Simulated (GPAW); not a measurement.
## MnGa7As8 (GaAs32 Mn2 d7p99): parallel and opposed starts

A self-consistent run ends on one state, which hangs on the start. Several orders of MnGa7As8 (GaAs32 Mn2 d7p99) are started in GPAW and their energies compared.

Main program and level: GPAW 26.7.0; PBE; plane waves with GPAW's PAW setups, scalar-relativistic.

**1. Set-up**

Symmetry: P-4m2, No. 115, tetragonal system. The conventional cell has a = 7.995 Å, b = 7.995 Å, c = 5.653 Å, α = 90.00°, β = 90.00°, γ = 90.00°. Nearest to Mn lie 4 As at 2.45 Å. Nearest to As lie 3 Ga at 2.45 Å and 1 Mn at 2.45 Å. Nearest to Ga lie 4 As at 2.45 Å. Nearest to As lie 4 Ga at 2.45 Å. Ga has 4 As at 2.45 Å nearest. Nearest to Ga lie 4 As at 2.45 Å. substitutional dopants on the host's lattice, its constants typed without a cited source, atoms not relaxed. Farther neighbours are not listed.

The cell is a made-up one and need not be a known phase.

**2. Start 1: ferro ++**

The parallel start comes first: it fits the smallest cell, keeps the most symmetry and shows whether parallel moments form.

order1.py

```python
import json
import numpy as np
from ase import Atoms
from ase.parallel import paropen, parprint
from gpaw import GPAW

atoms = Atoms(['Mn', 'As', 'Ga', 'As', 'Ga', 'As', 'Ga', 'As', 'Ga', 'As', 'Ga', 'As', 'Ga', 'As', 'Ga', 'As', 'Ga', 'As', 'Ga', 'As', 'Ga', 'As', 'Ga', 'As', 'Mn', 'As', 'Ga', 'As', 'Ga', 'As', 'Ga', 'As'],
    cell=[[11.306, 0.0, 0.0],
         [0.0, 11.306, 0.0],
         [0.0, 0.0, 5.653]],
    scaled_positions=[[0.0, 0.0, 0.0],
         [0.125, 0.125, 0.25],
         [0.0, 0.25, 0.5],
         [0.125, 0.375, 0.75],
         [0.25, 0.0, 0.5],
         [0.375, 0.125, 0.75],
         [0.25, 0.25, 0.0],
         [0.375, 0.375, 0.25],
         [0.0, 0.5, 0.0],
         [0.125, 0.625, 0.25],
         [0.0, 0.75, 0.5],
         [0.125, 0.875, 0.75],
         [0.25, 0.5, 0.5],
         [0.375, 0.625, 0.75],
         [0.25, 0.75, 0.0],
         [0.375, 0.875, 0.25],
         [0.5, 0.0, 0.0],
         [0.625, 0.125, 0.25],
         [0.5, 0.25, 0.5],
         [0.625, 0.375, 0.75],
         [0.75, 0.0, 0.5],
         [0.875, 0.125, 0.75],
         [0.75, 0.25, 0.0],
         [0.875, 0.375, 0.25],
         [0.5, 0.5, 0.0],
         [0.625, 0.625, 0.25],
         [0.5, 0.75, 0.5],
         [0.625, 0.875, 0.75],
         [0.75, 0.5, 0.5],
         [0.875, 0.625, 0.75],
         [0.75, 0.75, 0.0],
         [0.875, 0.875, 0.25]],
    pbc=True,
    magmoms=[4.5, 0.0, 0.0, 0.0, 0.0, 0.0, 0.0, 0.0, 0.0, 0.0, 0.0, 0.0, 0.0, 0.0, 0.0, 0.0, 0.0, 0.0, 0.0, 0.0, 0.0, 0.0, 0.0, 0.0, 4.5, 0.0, 0.0, 0.0, 0.0, 0.0, 0.0, 0.0])
atoms.calc = GPAW(mode={'name': 'pw', 'ecut': 450},
    xc='PBE',
    kpts={'size': (3, 3, 5), 'gamma': True},
    occupations={'name': 'fermi-dirac', 'width': 0.05},
    convergence={'density': 1e-05, 'energy': 1e-05},
    maxiter=200,
    mixer={'name': 'pulay', 'beta': 0.05, 'nmaxold': 6, 'weight': 50},
    symmetry={'tolerance': 1e-4},
    txt='order1.txt')
e = atoms.get_potential_energy(force_consistent=True)
res = {'free_energy': e, 'energy_sigma0': atoms.get_potential_energy(), 'fermi_energy': atoms.calc.get_fermi_level()}
res['moments'] = atoms.get_magnetic_moments().tolist()
res['total'] = atoms.get_magnetic_moment()
parprint('site moments (muB):', np.round(res['moments'], 3))
parprint(f"total moment: {res['total']:.3f} muB")
parprint(f'free energy: {e:.6f} eV')
atoms.calc.write('order1.gpw')
with paropen('results.json', 'w') as f:
    json.dump(res, f)
```

Launch:

```bash
OMP_NUM_THREADS=1 mpirun -n 4 gpaw python order1.py > order1.log
```

Numbers of over 12 decimals in the logs are rounded to 6 here.

The log of the run:

```text
site moments (muB): [ 3.585e+00 -3.700e-02  1.600e-02 -1.000e-03  1.600e-02 -1.000e-03
  1.400e-02 -3.700e-02  8.000e-03 -1.000e-03  1.600e-02 -3.700e-02
  1.600e-02 -3.700e-02  1.400e-02 -1.000e-03  8.000e-03 -1.000e-03
  1.600e-02 -3.700e-02  1.600e-02 -3.700e-02  1.400e-02 -1.000e-03
  3.585e+00 -3.700e-02  1.600e-02 -1.000e-03  1.600e-02 -1.000e-03
  1.400e-02 -3.700e-02]
total moment: 8.000 muB
free energy: -142.731044 eV

--- order1.txt ---
Input parameters:
  mode=PW(ecut=450),
  convergence={'density': 1e-05, 'energy': 1e-05},
  kpts=MonkhorstPack(size=(3, 3, 5), gamma=True),
  maxiter=200,
  mixer=Pulay(name='pulay', nmaxold=6, beta=0.05, weight=50, sigma=0.015, g_ss=None),
  occupations=Occupations(name='fermi-dirac', width=0.05),
  symmetry=Symmetry(tolerance=0.0001),
  xc=XC(name='PBE')

Diagonalizing LCAO Hamiltonian
Converting LCAO to pw mode
        .---------------------------.
       /|                           |
      / |                           |
     /  |  As            As         |
    /   |       As            As    |
   /  Ga|           Ga              |
  /    As         As As         As  |
 *      .--Ga-------------Ga--------.
 |     / As As         As As       /
 | Ga /      Ga  Ga        Ga     /
 |   Ga Ga    As   Mn Ga    As   /
 |  /As            As           /
 | /      Ga            Ga     /
 |/                           /
 Mn------------Ga------------*

Atoms  # Å, Bohr magnetons
|    | symbol |        x |        y |        z |    initial magnetic moments |
|----|--------|----------|----------|----------|-----------------------------|
|  0 |     Mn | 0.000000 | 0.000000 | 0.000000 | ( 0.0000,  0.0000,  4.5000) |
|  1 |     As | 1.413250 | 1.413250 | 1.413250 | ( 0.0000,  0.0000,  0.0000) |
|  2 |     Ga | 0.000000 | 2.826500 | 2.826500 | ( 0.0000,  0.0000,  0.0000) |
|  3 |     As | 1.413250 | 4.239750 | 4.239750 | ( 0.0000,  0.0000,  0.0000) |
|  4 |     Ga | 2.826500 | 0.000000 | 2.826500 | ( 0.0000,  0.0000,  0.0000) |
|  5 |     As | 4.239750 | 1.413250 | 4.239750 | ( 0.0000,  0.0000,  0.0000) |
|  6 |     Ga | 2.826500 | 2.826500 | 0.000000 | ( 0.0000,  0.0000,  0.0000) |
|  7 |     As | 4.239750 | 4.239750 | 1.413250 | ( 0.0000,  0.0000,  0.0000) |
|  8 |     Ga | 0.000000 | 5.653000 | 0.000000 | ( 0.0000,  0.0000,  0.0000) |
|  9 |     As | 1.413250 | 7.066250 | 1.413250 | ( 0.0000,  0.0000,  0.0000) |
| 10 |     Ga | 0.000000 | 8.479500 | 2.826500 | ( 0.0000,  0.0000,  0.0000) |
| 11 |     As | 1.413250 | 9.892750 | 4.239750 | ( 0.0000,  0.0000,  0.0000) |
| 12 |     Ga | 2.826500 | 5.653000 | 2.826500 | ( 0.0000,  0.0000,  0.0000) |
| 13 |     As | 4.239750 | 7.066250 | 4.239750 | ( 0.0000,  0.0000,  0.0000) |
| 14 |     Ga | 2.826500 | 8.479500 | 0.000000 | ( 0.0000,  0.0000,  0.0000) |
| 15 |     As | 4.239750 | 9.892750 | 1.413250 | ( 0.0000,  0.0000,  0.0000) |
| 16 |     Ga | 5.653000 | 0.000000 | 0.000000 | ( 0.0000,  0.0000,  0.0000) |
| 17 |     As | 7.066250 | 1.413250 | 1.413250 | ( 0.0000,  0.0000,  0.0000) |
| 18 |     Ga | 5.653000 | 2.826500 | 2.826500 | ( 0.0000,  0.0000,  0.0000) |
| 19 |     As | 7.066250 | 4.239750 | 4.239750 | ( 0.0000,  0.0000,  0.0000) |
| 20 |     Ga | 8.479500 | 0.000000 | 2.826500 | ( 0.0000,  0.0000,  0.0000) |
| 21 |     As | 9.892750 | 1.413250 | 4.239750 | ( 0.0000,  0.0000,  0.0000) |
| 22 |     Ga | 8.479500 | 2.826500 | 0.000000 | ( 0.0000,  0.0000,  0.0000) |
| 23 |     As | 9.892750 | 4.239750 | 1.413250 | ( 0.0000,  0.0000,  0.0000) |
| 24 |     Mn | 5.653000 | 5.653000 | 0.000000 | ( 0.0000,  0.0000,  4.5000) |
| 25 |     As | 7.066250 | 7.066250 | 1.413250 | ( 0.0000,  0.0000,  0.0000) |
| 26 |     Ga | 5.653000 | 8.479500 | 2.826500 | ( 0.0000,  0.0000,  0.0000) |
| 27 |     As | 7.066250 | 9.892750 | 4.239750 | ( 0.0000,  0.0000,  0.0000) |
| 28 |     Ga | 8.479500 | 5.653000 | 2.826500 | ( 0.0000,  0.0000,  0.0000) |
| 29 |     As | 9.892750 | 7.066250 | 4.239750 | ( 0.0000,  0.0000,  0.0000) |
| 30 |     Ga | 8.479500 | 8.479500 | 0.000000 | ( 0.0000,  0.0000,  0.0000) |
| 31 |     As | 9.892750 | 9.892750 | 1.413250 | ( 0.0000,  0.0000,  0.0000) |

Unit cell  # Å
| periodic |         x |         y |        z |   lengths |    angles |
|----------|-----------|-----------|----------|-----------|-----------|
|      yes | 11.306000 |  0.000000 | 0.000000 | 11.306000 | 90.000000 |
|      yes |  0.000000 | 11.306000 | 0.000000 | 11.306000 | 90.000000 |
|      yes |  0.000000 |  0.000000 | 5.653000 |  5.653000 | 90.000000 |

Number of symmetries: 8

BZ-sampling:
  Number of BZ points: 45
  Number of IBZ points: 9

  Monkhorst-Pack size: [3, 3, 5]
  Monkhorst-Pack shift: [0, 0, 0]

K-points  # in reciprocal-cell coordinates
|   |                                coordinates |     weight |
|---|--------------------------------------------|------------|
| 0 | (  0.00000000,   0.00000000,   0.00000000) | 0.02222222 |
| 1 | (  0.00000000,   0.00000000,   0.20000000) | 0.04444444 |
| 2 | (  0.00000000,   0.00000000,   0.40000000) | 0.04444444 |
| 3 | (  0.33333333,   0.00000000,   0.00000000) | 0.08888889 |
| 4 | (  0.33333333,   0.00000000,   0.20000000) | 0.17777778 |
| 5 | (  0.33333333,   0.00000000,   0.40000000) | 0.17777778 |
| 6 | (  0.33333333,   0.33333333,   0.00000000) | 0.08888889 |
| 7 | (  0.33333333,   0.33333333,   0.20000000) | 0.17777778 |
| 8 | (  0.33333333,   0.33333333,   0.40000000) | 0.17777778 |

Plane wave coefficients: 15715
Cutoff: 450.000000 eV

Spin-components: 2 (collinear spins)
Bands:           101
Projectors:      162
Spin-degeneracy: 1
Datatype:        complex128

Parallelization:
  kpt:    4
  domain: 1
  band:   1

Density:
  Valence electrons: 152.0
  Components: 2
  Grid points: [56 56 28]
  Charge: 0.0  # |e|

Potential:
  Grid points: [56 56 28]

species:
  Mn:
    name:    Manganese
    Z:       25.0
    valence: 15
    core:    10
    charge:  0.0  # [|e|]
    compensation charges:
      type: gauss
      rc: 0.38  # [Å]
      lmax: 2
    cutoffs:
      filter: 2.14  # [Å]
      core: 0.86  # [Å]
    projectors
    | kind |    occ | energy [eV] | rcut [Å] |
    |------|--------|-------------|----------|
    |   3s |  2.000 |     -85.859 |    1.275 |
    |   4s |  2.000 |      -5.106 |    1.275 |
    |   3p |  6.000 |     -54.597 |    1.281 |
    |   4p |  0.000 |      -1.371 |    1.281 |
    |   3d |  5.000 |      -6.771 |    1.138 |
    |    d |        |      20.441 |    1.138 |

    Using partial waves for Mn as LCAO basis

  As:
    name:    Arsenic
    Z:       33.0
    valence: 5
    core:    28
    charge:  0.0  # [|e|]
    compensation charges:
      type: gauss
      rc: 0.33  # [Å]
      lmax: 2
    cutoffs:
      filter: 1.87  # [Å]
      core: 2.96  # [Å]
    projectors
    | kind |    occ | energy [eV] | rcut [Å] |
    |------|--------|-------------|----------|
    |   4s |  2.000 |     -14.487 |    1.058 |
    |   4p |  3.000 |      -5.196 |    1.058 |
    |    s |        |      12.725 |    1.058 |
    |    p |        |      22.016 |    1.058 |
    |    d |        |       0.000 |    1.058 |

    Using partial waves for As as LCAO basis

  Ga:
    name:    Gallium
    Z:       31.0
    valence: 3
    core:    28
    charge:  0.0  # [|e|]
    compensation charges:
      type: gauss
      rc: 0.37  # [Å]
      lmax: 2
    cutoffs:
      filter: 2.06  # [Å]
      core: 4.17  # [Å]
    projectors
    | kind |    occ | energy [eV] | rcut [Å] |
    |------|--------|-------------|----------|
    |   4s |  2.000 |      -8.945 |    1.164 |
    |   4p |  1.000 |      -2.580 |    1.164 |
    |    s |        |      18.266 |    1.164 |
    |    p |        |      24.631 |    1.164 |
    |    d |        |       0.000 |    1.164 |

    Using partial waves for Ga as LCAO basis

Reference energy: -1787461.155153  # eV

eigensolver:
  PPCG
  Converge bands: occupied
  niter=2

density mixing:
  Pulay-Mixer
  Linear mixing parameters: 0.05
  Old densities: 6
  Fourier metric: weight=50, sigma=0.015

occupation numbers:
  Fermi-Dirac:
    width: 0.0500  # eV

poisson solver:
  ecut: 3600.000000  # eV

xc functional:
  name: PBE with 2 nearest neighbor stencil

convergence criteria:
- Maximum integral of absolute [dens]ity change: 1e-05 electrons / valence electron
- Maximum [total energy] change in last 3 cyles: 1e-05 eV / valence electron
- Maximum integral of absolute [eigenst]ate change: 4e-08 eV^2 / valence electron
maximum number of iterations: 200

SCF iterations
|iter     |      energy | eigst |  dens |  magmom |
|---------|-------------|-------|-------|---------|
|iter:   1|       0s | -144.066990 | -0.02 |       |  +9.0181|
|iter:   2|      19s | -143.590342 | -1.49 | -0.92 |  +8.9676|
|iter:   3|      38s | -143.042841 | -1.88 | -0.96 |  +8.8535|
|iter:   4|      58s | -142.906323 | -1.09 | -1.03 |  +8.2560|
|iter:   5|      77s | -142.805258 | -2.41 | -1.46 |  +8.2487|
|iter:   6|      95s | -142.772881 | -2.23 | -1.50 |  +7.9718|
|iter:   7|     112s | -142.718018 | -2.55 | -1.83 |  +7.9834|
|iter:   8|     129s | -142.708938 | -3.41 | -2.17 |  +7.9921|
|iter:   9|     146s | -142.706912 | -4.11 | -2.35 |  +7.9990|
|iter:  10|     162s | -142.707761 | -3.93 | -2.49 |  +8.0002|
|iter:  11|     179s | -142.707221c| -4.51 | -2.72 |  +8.0014|
|iter:  12|     197s | -142.707272c| -5.27 | -2.90 |  +8.0016|
|iter:  13|     217s | -142.707756c| -4.93 | -2.93 |  +7.9993|
|iter:  14|     236s | -142.707798c| -5.97 | -3.28 |  +7.9993|
|iter:  15|     254s | -142.707871c| -5.80 | -3.35 |  +7.9995|
|iter:  16|     274s | -142.707886c| -6.62 | -3.44 |  +7.9994|
|iter:  17|     294s | -142.707915c| -6.28 | -3.51 |  +7.9996|
|iter:  18|     315s | -142.707929c| -6.44 | -3.74 |  +7.9997|
|iter:  19|     336s | -142.707931c| -6.94 | -3.92 |  +7.9998|
|iter:  20|     347s | -142.707931c| -8.02c| -4.05 |  +7.9998|
|iter:  21|     366s | -142.707931c| -7.20 | -4.10 |  +8.0001|
|iter:  22|     376s | -142.707931c| -8.21c| -4.47 |  +8.0001|
|iter:  23|     388s | -142.707931c| -8.23c| -4.44 |  +8.0001|
|iter:  24|     398s | -142.707931c| -8.26c| -4.50 |  +8.0001|
|iter:  25|     409s | -142.707931c| -8.31c| -4.61 |  +8.0001|
|iter:  26|     420s | -142.707931c| -8.99c| -4.64 |  +8.0001|
|iter:  27|     430s | -142.707931c| -8.43c| -4.69 |  +8.0002|
|iter:  28|     441s | -142.707931c| -8.71c| -4.92 |  +8.0002|
|iter:  29|     455s | -142.707931c| -9.04c| -5.04c|  +8.0002|

Converged in 29 steps
Energy contributions relative to reference atoms: (reference = -1787461.155153)

Energy contributions:
  Kinetic:         415.810638
  Coulomb:        -369.068350
  Zero:              0.561599
  External:          0.000000
  Xc:             -189.988705
  Entropy:          -0.046226
  Spinorbit:         0.000000
  ----------------------------
  Free energy:    -142.731044
  Extrapolated:   -142.707931

dipole moment: (-111.957647, -111.957647, -111.957644)  # |e|*Ang

Total magnetic moment: (0.000000, 0.000000, 8.000172)

Local magnetic moments
|        x |        y |         z |
|----------|----------|-----------|
| 0.000000 | 0.000000 |  3.584845 |  # Mn   0
| 0.000000 | 0.000000 | -0.036681 |  # As   1
| 0.000000 | 0.000000 |  0.016042 |  # Ga   2
| 0.000000 | 0.000000 | -0.000905 |  # As   3
| 0.000000 | 0.000000 |  0.016042 |  # Ga   4
| 0.000000 | 0.000000 | -0.000905 |  # As   5
| 0.000000 | 0.000000 |  0.013596 |  # Ga   6
| 0.000000 | 0.000000 | -0.036681 |  # As   7
| 0.000000 | 0.000000 |  0.007881 |  # Ga   8
| 0.000000 | 0.000000 | -0.000905 |  # As   9
| 0.000000 | 0.000000 |  0.016042 |  # Ga  10
| 0.000000 | 0.000000 | -0.036681 |  # As  11
| 0.000000 | 0.000000 |  0.016042 |  # Ga  12
| 0.000000 | 0.000000 | -0.036681 |  # As  13
| 0.000000 | 0.000000 |  0.013596 |  # Ga  14
| 0.000000 | 0.000000 | -0.000905 |  # As  15
[...]
| 0.000000 | 0.000000 |  0.013596 |  # Ga  22
| 0.000000 | 0.000000 | -0.000905 |  # As  23
| 0.000000 | 0.000000 |  3.584845 |  # Mn  24
| 0.000000 | 0.000000 | -0.036681 |  # As  25
| 0.000000 | 0.000000 |  0.016042 |  # Ga  26
| 0.000000 | 0.000000 | -0.000905 |  # As  27
| 0.000000 | 0.000000 |  0.016042 |  # Ga  28
| 0.000000 | 0.000000 | -0.000905 |  # As  29
| 0.000000 | 0.000000 |  0.013596 |  # Ga  30
| 0.000000 | 0.000000 | -0.036681 |  # As  31

Fermi level: 4.862
Eigenvalues  # (at kpt = [0.000, 0.000, 0.000])
| band index |      eig [eV] | occ [0-1] |      eig [eV] | occ [0-1] |
|------------|---------------|-----------|---------------|-----------|
|          0 |       -76.226 |     1.000 |       -72.262 |     1.000 |
|        ... |               |           |               |           |
|         68 |         3.191 |     1.000 |         3.660 |     1.000 |
|         69 |         3.297 |     1.000 |         4.320 |     1.000 |
|         70 |         3.297 |     1.000 |         4.472 |     1.000 |
|         71 |         3.433 |     1.000 |         4.472 |     1.000 |
|         72 |         3.660 |     1.000 |         5.443 |     0.000 |
|         73 |         3.925 |     1.000 |         5.597 |     0.000 |
|         74 |         4.141 |     1.000 |         5.706 |     0.000 |
|         75 |         4.141 |     1.000 |         5.739 |     0.000 |
|         76 |         4.146 |     1.000 |         6.092 |     0.000 |
|         77 |         4.146 |     1.000 |         6.121 |     0.000 |
|         78 |         4.468 |     1.000 |         6.121 |     0.000 |
|         79 |         5.374 |     0.000 |         6.164 |     0.000 |
|         80 |         5.548 |     0.000 |         6.320 |     0.000 |
|         81 |         5.548 |     0.000 |         6.320 |     0.000 |
|         82 |         5.678 |     0.000 |         6.337 |     0.000 |
|        ... |               |           |               |           |
|        100 |         8.878 |     0.000 |         8.942 |     0.000 |

No gap
No difference between direct/indirect transitions
```

Wall time 8.1 min (4 MPI ranks of Intel Xeon Platinum 8375C at 2.90GHz (Ice Lake), shared host); peak memory 2.3 GiB.

Spin moment in the augmentation sphere by element, in μB:

```
element  atoms   mean  spread (r.m.s.)  least  largest
     Mn      2   3.58             0.00   3.58     3.58
     As     16  -0.02             0.02  -0.04     0.00
     Ga     14   0.01             0.00   0.01     0.02
```

The atoms farthest from the mean of their element:

```
atom       x, y, z (Å)  spin moment in the augmentation sphere (μB)
 As4  1.41, 4.24, 4.24                                         0.00
 As6  4.24, 1.41, 4.24                                         0.00
As16  4.24, 9.89, 1.41                                         0.00
As10  1.41, 7.07, 1.41                                         0.00
As28  7.07, 9.89, 4.24                                         0.00
As30  9.89, 7.07, 4.24                                         0.00
As24  9.89, 4.24, 1.41                                         0.00
As18  7.07, 1.41, 1.41                                         0.00
```

This step gave:

```yaml
magnetization: 8.000 μB
final_state: ferromagnetic
```

After 29 cycles the largest moment stands at 3.58 μB.

[end of part 1 of 2]

[Logs and program files are shortened in this print: banners, set-up blocks, solver, clock and traceback lines can be left out without a mark of their own.]

[Logs are printed without paths, hosts, clocks, repeated set-up lines and the standing remarks that a program may print on its own settings, such as how far it seeks lower states.]

[Hosts, paths, dates, database ids (printed as entryN), source tags and the programs' standing remarks are cut or masked in the printed files.]

[Where a cell is said to come from a database of computed structures, the database is the Materials Project.]
